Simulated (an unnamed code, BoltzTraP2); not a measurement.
**KMgI3 (invented, perovskite type): deformation potentials from strained cells**

What does a small strain do to the gap and valleys of KMgI3 (invented, perovskite type)? The cell was relaxed beforehand at this level; its volume lies 0.7 % over that of the starting entry.

Calculated with the unnamed code; DFT PBE, scalar-relativistic, plane waves, PAW.

## Step 1: Starting point

It takes space group Pm-3m (No. 221, cubic). Conventional cell: a = 5.854 Å, b = 5.854 Å, c = 5.854 Å, α = 90.00°, β = 90.00°, γ = 90.00°. Nearest to K lie 12 I at 4.14 Å. Nearest to Mg lie 6 I at 2.93 Å. I has 2 Mg at 2.93 Å and 4 K at 4.14 Å nearest. Farther neighbours and most contacts between anions are not listed.

## Step 2: Tight relaxation

The runs that follow take small differences, which need a base closer to rest than an ordinary relaxation gives.

Input file input.yaml:

```yaml
crystal:
  lattice:
    - [5.8542823925, 0.0, 0.0]
    - [0.0, 5.8542823925, 0.0]
    - [0.0, 0.0, 5.8542823925]
  atoms:
    - { symbol: K, position: [0.0, 0.0, 0.0] }
    - { symbol: Mg, position: [0.5, 0.5, 0.5] }
    - { symbol: I, position: [0.5, 0.5, 0.0] }
    - { symbol: I, position: [0.5, 0.0, 0.5] }
    - { symbol: I, position: [0.0, 0.5, 0.5] }
kpoints:
  mp_grid: { grid: [6, 6, 6] }
hamiltonian:
  xc: pbe
scf:
  occupations: { method: fixed }
output:
  forces: true
  stress: true
  eigenvalues: true
relax:
  adjacent_minimum: "off"
  f_tol: 0.001
  max_steps: 60
  cell: { stress_tol: 0.01 }
```

Launch:

```sh
$ dft run input.yaml --threads 4 --pin off --max-ram 9216MiB --backend cpu --events-out ev --progress --plain --runs-dir out
```

Numbers of over 12 decimals in the logs are rounded to 6 here.

Output:

```text
Engine: dft, x86_64-unknown-linux-gnu
Pseudopotentials: kind: paw
Pseudopotential: K, paw, valence charge 9, recommended cutoff 420 eV (normal), K.paw
Pseudopotential: Mg, paw, valence charge 10, recommended cutoff 420 eV (normal), Mg.paw
Pseudopotential: I, paw, valence charge 17, recommended cutoff 420 eV (normal), I.paw
Functional definition: PBE
  parameter kappa = 0.804
[...]
cell:  # Å, volume = 200.6416 Å³
    - [5.8542823925, 0.0, 0.0]
    - [0.0, 5.8542823925, 0.0]
    - [0.0, 0.0, 5.8542823925]
  atoms:
    - { symbol: K, position: [0.0, 0.0, 0.0] }
    - { symbol: Mg, position: [0.5, 0.5, 0.5] }
    - { symbol: I, position: [0.5, 0.5, 0.0] }
    - { symbol: I, position: [0.5, 0.0, 0.5] }
    - { symbol: I, position: [0.0, 0.5, 0.5] }
[key lines of the parts left out:]
SCF converged after 7 iterations
Free energy (F): -26006.010804 eV
Fermi energy:    3.801949 eV
P = ⅓ Tr σ = 0.0007 GPa (0.007 kbar)
```

It took 2 s on 4 threads of AMD EPYC 9R45, shared host; peak memory 0.65 GiB; 7.2 s of CPU time.

Little changed from the start: no atom moved by 0.005 Å and no cell edge by 0.1 %.

This step gave:

| Property | Result |
| --- | --- |
| free energy | -26006.0108 eV |
| pressure | 6.61e-4 GPa |
| energy per atom | -5201.2022 eV |
| volume per atom | 40.13 Å³ |
| VBM k | -0.5, -0.5, -0.5 |
| CBM k | 0, 0, 0 |
| gap on the ground-state mesh | 1.193 eV |
| direct gap on the ground-state mesh | 1.682 eV |

## Step 3: Effective masses

The curvature is taken from levels at small steps around each extremum, in 13 directions and at two step lengths.

input.yaml, the sections that differ from step 2:

```yaml
scf:
  occupations: { method: gaussian, width: 0.01 }
  n_extra_bands: 11
output:
  eigenvalues: true
  eigenstates:
    kpoints:
      - [0.0, 0.0, 0.0]
      - [0.007453904, 0.0, 0.0]
      - [0.0, 0.007453904, 0.0]
      - [0.0, 0.0, 0.007453904]
      - [0.005270706, 0.005270706, 0.0]
      - [0.005270706, -0.005270706, 0.0]
      - [0.005270706, 0.0, 0.005270706]
      - [0.005270706, 0.0, -0.005270706]
      [... 151 more points cut here ...]
checkpoint:
  read: start.run
  write: ck
  compress: false
  write_wavefunctions: false
  write_every: 100000
# crystal, kpoints, hamiltonian: as in step 2
# relax: removed
```

Output:

```text
Warning: checkpoint.read: basis.xc_grid differs: saved 2, current 1 (points along each axis for each point of the dense box; where the key is left out runs that use forces, runs that use the stress, dielectric runs by a finite field, finite-displacement phonons, runs of phonons.displacement_patterns under a GGA or a meta-GGA, phonons by method: dfpt, dielectric runs by the response, runs on support functions, runs on [...]
[...]
--- Band table (eV; the first three rows and the last of 20) ---
  k-point 0: bands = [... 31 lower, 2.9903, 3.3123, 3.3123, 3.3123, 4.9947, 7.1572, 8.8731, 8.8731, ... 7 higher]
  k-point 1: bands = [... 31 lower, 2.9292, 2.9437, 3.2490, 3.2490, 5.4667, 7.4839, 8.9999, 9.0536, ... 7 higher]
  k-point 2: bands = [... 31 lower, 2.6878, 2.8144, 3.1862, 3.1862, 6.4256, 8.2216, 9.1547, 9.3302, ... 7 higher]
  k-point 19: bands = [... 31 lower, 2.8183, 3.8020, 3.8020, 3.8020, 7.5971, 8.1740, 8.1740, 8.1740, ... 7 higher]
[key lines of the parts left out:]
SCF converged after 3 iterations
Free energy (F): -26006.010713 eV
Fermi energy:    4.398360 eV
```

Elapsed: 5 s, on 4 threads; peak memory 1 GiB; 19 s of CPU time.

This step gave:

* free energy: -26006.0107 eV
* energy per atom: -5201.2021 eV
* gap: 1.193 eV
* least direct gap at the extrema: 1.682 eV

Principal masses from central differences at 0.008 and 0.03 1/Å; none where several bands meet, where no mass tensor could be fitted or where the gap at the point is too small for a parabola. Band extrema:

| band | point | k1 | k2 | k3 | valleys in the zone | degeneracy | E - E_VBM (eV) | direct gap there (eV) | m1 (m_e) | m2 (m_e) | m3 (m_e) | DOS mass of one valley (m_e) | conductivity mass (m_e) | non-parabolicity (1/eV) |
| --- | --- | --- | --- | --- | --- | --- | --- | --- | --- | --- | --- | --- | --- | --- |
| conduction | Γ | 0 | 0 | 0 | 1 | 1 | 1.193 | 1.682 | 0.212 | 0.212 | 0.212 | 0.212 | 0.212 | - |
| valence | R | -0.5 | -0.5 | -0.5 | 1 | 3 | 0 | 3.795 | - | - | - | - | - | - |
| valence | Γ | 0 | 0 | 0 | 1 | 3 | -0.4897 | 1.682 | - | - | - | - | - | - |

The refined gap is 1.193 eV, within a few meV of the value on the ground-state mesh. The valence top is threefold here, which spin–orbit coupling would split.

## Step 4: Strained cell: uniform, +0.5 %

Uniform scaling of the cell gives the volume potentials and the stiffness against it.

The cell differs from the one that the last finished run ended in (a 5.854 → 5.884 Å, b 5.854 → 5.884 Å, c 5.854 → 5.884 Å).

Input file input.yaml:

```yaml
crystal:
  lattice:
    - [5.8835538045, 0.0, 0.0]
    - [0.0, 5.8835538045, 0.0]
    - [0.0, 0.0, 5.8835538045]
  atoms:
    - { symbol: K, position: [0.0, 0.0, 0.0] }
    - { symbol: Mg, position: [0.5, 0.5, 0.5] }
    - { symbol: I, position: [0.5, 0.5, 0.0] }
    - { symbol: I, position: [0.5, 0.0, 0.5] }
    - { symbol: I, position: [0.0, 0.5, 0.5] }
kpoints:
  mp_grid: { grid: [4, 4, 4] }
hamiltonian:
  xc: pbe
scf:
  occupations: { method: gaussian, width: 0.01 }
  n_extra_bands: 9
output:
  forces: true
  stress: true
  eigenvalues: true
  eigenstates: { kpoints: [[0.0, 0.0, 0.0], [0.5, 0.5, 0.5]] }
  write_potential: true
  volumetric_format: npy
```

Output:

```text
[...]
Crystal: 5 atoms, lattice volume = 203.666 Å³
Basis set: ecut = 420 eV, 3911 PW (Γ), exchange–correlation on 80×80×80 points (8 copies of the dense FFT grid, shifted against one another)
Bands: 44, of which v1, the nominal top of the filled ones, is band 35 counted from 1 (34 counted from 0)
Symmetry: 48 space group operations
[...]
k-points: 10 of 64
[...]
k-point 0: bands = [... 31 lower, 2.8637, 3.1724, 3.1724, 3.1724, 4.8193, 7.0020, 8.7505, 8.7505, ... 5 higher]
  k-point 1: bands = [... 31 lower, 2.6871, 2.7489, 3.0743, 3.0743, 5.7409, 7.6619, 8.9837, 9.0535, ... 5 higher]
  k-point 2: bands = [... 31 lower, 2.4408, 2.6427, 3.0363, 3.0363, 6.9626, 8.4711, 8.7275, 9.4788, ... 5 higher]
  k-point 9: bands = [... 31 lower, 2.6829, 3.6532, 3.6532, 3.6532, 7.4665, 8.0123, 8.0123, 8.0123, ... 5 higher]
[key lines of the parts left out:]
SCF converged after 6 iterations
Free energy (F): -26006.007511 eV
Fermi energy:    4.236257 eV
P = ⅓ Tr σ = -0.2726 GPa (-2.726 kbar)
```

Elapsed: 0.81 s, on 4 threads; peak memory 0.6 GiB; 2.7 s of CPU time.

From the run's Fermi level; bands 1 to 35 are filled. Levels at the listed points:

```
 k1   k2   k3  band 33 (eV)  band 34 (eV)  band 35 (eV)  band 36 (eV)  band 37 (eV)  band 38 (eV)
  0    0    0        -1.064        -1.064        -1.064         0.583         2.766         4.514
0.5  0.5  0.5       -0.5831       -0.5831       -0.5831          3.23         3.776         3.776
```

The pressure is -0.27 GPa.

The run ends at a pressure of -0.27 GPa.

## Step 5: Strained cell: uniform, -0.5 %

The same strain reversed: the difference of the two runs gives the linear term.

The cell differs from the one that the last finished run ended in (a 5.884 → 5.825 Å, b 5.884 → 5.825 Å, c 5.884 → 5.825 Å).

Changes to input.yaml since step 4:

```diff
@@ -2,5 +2,5 @@
   lattice:
-    - [5.8835538045, 0.0, 0.0]
-    - [0.0, 5.8835538045, 0.0]
-    - [0.0, 0.0, 5.8835538045]
+    - [5.8250109805, 0.0, 0.0]
+    - [0.0, 5.8250109805, 0.0]
+    - [0.0, 0.0, 5.8250109805]
   atoms:
```

Output:

```text
[...]
Crystal: 5 atoms, lattice volume = 197.647 Å³
Basis set: ecut = 420 eV, 3887 PW (Γ), exchange–correlation on 80×80×80 points (8 copies of the dense FFT grid, shifted against one another)
Bands: 44, of which v1, the nominal top of the filled ones, is band 35 counted from 1 (34 counted from 0)
Symmetry: 48 space group operations
[...]
k-points: 10 of 64
[...]
k-point 0: bands = [... 31 lower, 3.1201, 3.4557, 3.4557, 3.4557, 5.1715, 7.3171, 8.9978, 8.9978, ... 5 higher]
  k-point 1: bands = [... 31 lower, 2.9320, 2.9953, 3.3495, 3.3495, 6.0945, 8.0084, 9.2519, 9.2938, ... 5 higher]
  k-point 2: bands = [... 31 lower, 2.6710, 2.8806, 3.3074, 3.3074, 7.3587, 8.7838, 9.0404, 9.7260, ... 5 higher]
  k-point 9: bands = [... 31 lower, 2.9566, 3.9548, 3.9548, 3.9548, 7.7304, 8.3384, 8.3384, 8.3384, ... 5 higher]
[key lines of the parts left out:]
SCF converged after 6 iterations
Free energy (F): -26006.007360 eV
Fermi energy:    4.563167 eV
P = ⅓ Tr σ = 0.2954 GPa (2.954 kbar)
```

The job ended after 0.8 s (4 threads; peak memory 0.59 GiB).

From the run's Fermi level; bands 1 to 35 are filled. Levels at the listed points:

```
 k1   k2   k3  band 33 (eV)  band 34 (eV)  band 35 (eV)  band 36 (eV)  band 37 (eV)  band 38 (eV)
  0    0    0        -1.107        -1.107        -1.107        0.6083         2.754         4.435
0.5  0.5  0.5       -0.6084       -0.6084       -0.6084         3.167         3.775         3.775
```

The pressure is 0.30 GPa.

The run ends at a pressure of 0.30 GPa.

## Step 6: Strained cell: along z, +0.5 %

A stretch along z lowers the symmetry: it can split degenerate edges and shift valleys on the z axis against those on x and y.

The cell differs from the one that the last finished run ended in (a 5.825 → 5.854 Å, b 5.825 → 5.854 Å, c 5.825 → 5.884 Å).

Changes to input.yaml since step 5:

```diff
@@ -2,5 +2,5 @@
   lattice:
-    - [5.8250109805, 0.0, 0.0]
-    - [0.0, 5.8250109805, 0.0]
-    - [0.0, 0.0, 5.8250109805]
+    - [5.8542823925, 0.0, 0.0]
+    - [0.0, 5.8542823925, 0.0]
+    - [0.0, 0.0, 5.8835538045]
   atoms:
```

Output:

```text
[...]
Crystal: 5 atoms, lattice volume = 201.645 Å³
Basis set: ecut = 420 eV, 3895 PW (Γ), exchange–correlation on 80×80×80 points (8 copies of the dense FFT grid, shifted against one another)
Bands: 44, of which v1, the nominal top of the filled ones, is band 35 counted from 1 (34 counted from 0)
Symmetry: 16 space group operations
[...]
k-points: 18 of 64
[...]
k-point 0: bands = [... 31 lower, 2.9494, 3.2634, 3.2634, 3.2698, 4.9357, 7.1052, 8.8266, 8.8378, ... 5 higher]
  k-point 1: bands = [... 31 lower, 2.7705, 2.8302, 3.1673, 3.1673, 5.8493, 7.7732, 9.0706, 9.1400, ... 5 higher]
  k-point 2: bands = [... 31 lower, 2.5256, 2.7238, 3.1292, 3.1292, 7.0660, 8.5565, 8.8352, 9.5606, ... 5 higher]
  k-point 17: bands = [... 31 lower, 2.7728, 3.7479, 3.7479, 3.7609, 7.5536, 8.0908, 8.1341, 8.1341, ... 5 higher]
[key lines of the parts left out:]
SCF converged after 7 iterations
Free energy (F): -26006.009610 eV
Fermi energy:    4.348270 eV
P = ⅓ Tr σ = -0.0916 GPa (-0.916 kbar)
```

The job ended after 1.2 s (4 threads; peak memory 0.64 GiB).

From the run's Fermi level; bands 1 to 35 are filled. Levels at the listed points:

```
 k1   k2   k3  band 33 (eV)  band 34 (eV)  band 35 (eV)  band 36 (eV)  band 37 (eV)  band 38 (eV)
  0    0    0        -1.085        -1.085        -1.079        0.5874         2.757         4.478
0.5  0.5  0.5       -0.6004       -0.6004       -0.5874         3.205         3.743         3.786
```

At this level the gap is 1.17 eV on the k-mesh of the self-consistent run, which can miss the band edges.

## Step 7: Strained cell: along z, -0.5 %

The same strain reversed: the difference of the two runs gives the linear term.

The cell differs from the one that the last finished run ended in (c 5.884 → 5.825 Å).

Changes to input.yaml since step 6:

```diff
@@ -4,3 +4,3 @@
     - [0.0, 5.8542823925, 0.0]
-    - [0.0, 0.0, 5.8835538045]
+    - [0.0, 0.0, 5.8250109805]
   atoms:
```

Output:

```text
[...]
Crystal: 5 atoms, lattice volume = 199.638 Å³
Basis set: ecut = 420 eV, 3887 PW (Γ), exchange–correlation on 80×80×80 points (8 copies of the dense FFT grid, shifted against one another)
Bands: 44, of which v1, the nominal top of the filled ones, is band 35 counted from 1 (34 counted from 0)
Symmetry: 16 space group operations
[...]
k-points: 18 of 64
[...]
k-point 0: bands = [... 31 lower, 3.0363, 3.3556, 3.3622, 3.3622, 5.0531, 7.2101, 8.9088, 8.9202, ... 5 higher]
  k-point 1: bands = [... 31 lower, 2.8464, 2.9119, 3.2539, 3.2539, 5.9847, 7.8926, 9.1633, 9.2053, ... 5 higher]
  k-point 2: bands = [... 31 lower, 2.5840, 2.7974, 3.2119, 3.2119, 7.2537, 8.6971, 8.9293, 9.6422, ... 5 higher]
  k-point 17: bands = [... 31 lower, 2.8642, 3.8440, 3.8571, 3.8571, 7.6415, 8.2136, 8.2136, 8.2579, ... 5 higher]
[key lines of the parts left out:]
SCF converged after 6 iterations
Free energy (F): -26006.009573 eV
Fermi energy:    4.455143 eV
P = ⅓ Tr σ = 0.0976 GPa (0.976 kbar)
```

Wall time 1.2 s (4 threads); peak memory 0.64 GiB.

From the run's Fermi level; bands 1 to 35 are filled. Levels at the listed points:

```
 k1   k2   k3  band 33 (eV)  band 34 (eV)  band 35 (eV)  band 36 (eV)  band 37 (eV)  band 38 (eV)
  0    0    0          -1.1        -1.093        -1.093         0.598         2.755         4.454
0.5  0.5  0.5       -0.6111       -0.5981       -0.5981         3.186         3.758         3.758
```

The run ends at a pressure of 0.10 GPa.

[end of part 1 of 2]

[Launcher and loader lines and one remark on files are left out of these logs.]

[Logs are printed without paths, hosts, clocks, repeated set-up lines and the standing remarks that a program may print on its own settings, such as how far it seeks lower states.]

[Hosts, paths, dates, database ids (printed as entryN), source tags and the programs' standing remarks are cut or masked in the printed files.]
